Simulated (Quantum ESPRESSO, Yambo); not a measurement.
Related calculations, starting from PtS2 (1T monolayer).

The cell holds 3 atoms: 1 Pt and 2 S. Cell: a = 3.574 Å, b = 3.574 Å, c = 15.000 Å, α = 90.0°, β = 90.0°, γ = 120.0°. It derives from  ([{'formula': 'PtS2', 'spacegroup': 164, 'source': 'prototype of the bulk crystal'}]). Vacuum lies along c.

```xyz
3
Lattice="3.5735 0.0000 0.0000 -1.7868 3.0948 0.0000 0.0000 0.0000 15.0000" Properties=species:S:1:pos:R:3
Pt    0.0000    0.0000    7.5000
S     0.0000    2.0632    8.7279
S     1.7868    1.0316    6.2721
```

The structure was relaxed with PBE. The runs that relaxed it are not among those shown. Spin-orbit coupling is left out unless a run names it.

G0W0 on PBE (6×6×1 mesh, Godby-Needs plasmon pole) with the bands raised and the other setting held. Program: Yambo 5.3.0.

| run | 1000 / bands | G0W0 gap (eV) |
| --- | --- | --- |
| 336 bands, screening to 81.6 eV | 2.976 | 3.217 |
| 245 bands, screening to 81.6 eV | 4.082 | 3.229 |
| 96 bands, screening to 81.6 eV | 10.42 | 3.253 |
| 55 bands, screening to 81.6 eV | 18.18 | 3.271 |
| 33 bands, screening to 81.6 eV | 30.3 | 3.337 |

Question: Fit the values against 1000 / bands by a straight line and predict the withheld run, 164 bands, screening to 81.6 eV (1000 / bands = 6.098). How good is the prediction?

Least squares: the means are x = 13.19 and y = 3.261 eV; Σ(x − x̄)(y − ȳ) = 2.122 and Σ(x − x̄)² = 512.7, so the slope is 0.004138.

G0W0: 3.207 +0.00414 x eV, with an r.m.s. residual of 0.006 eV. It predicts 3.232 eV; the run gave 3.228 eV, a miss of −0.004 eV, 3 % of the range of the series. The prediction is good.

With all rows in place the slope between neighbours lies between -0.0003547 and +0.01091, so the series is no line and its intercept is not to be trusted.

Bands and cutoff are coupled, so one setting never gives the basis limit.

Limits: not at the basis limit; no spin polarisation; d states lean on the start; no spin-orbit coupling.

Measured cost of this study's runs, whether or not they are used above (PBE, PtS2, 3 atoms, cutoff 76 Ry), on shared hosts:

| program | run | k-mesh | bands | hardware | wall time |
| --- | --- | --- | --- | --- | --- |
| Quantum ESPRESSO's pw.x | SCF | 12×12×1 | – | 8 MPI ranks of Arm Neoverse V1 | 18 s |
| Quantum ESPRESSO's pw.x | states at fixed density | 6×6×1 | 336 | 8 MPI ranks of Arm Neoverse V1 | 71 s |

Each time is that of one step. Some steps read the files of earlier runs, which need not all be listed here.

[Paths, hosts, dates, memory and timing lines, banners, echoed tables and standing remarks are left out of the program output.]

[Logs are printed without paths, hosts, clocks, repeated set-up lines and the standing remarks that a program may print on its own settings, such as how far it seeks lower states.]

[Runs of the session that timed out or met a known fault of the program may be left out.]

[Hosts, paths, dates, database ids (printed as entryN), source tags and the programs' standing remarks are cut or masked in the printed files.]

[This study's Quantum ESPRESSO runs used version 7.5.]
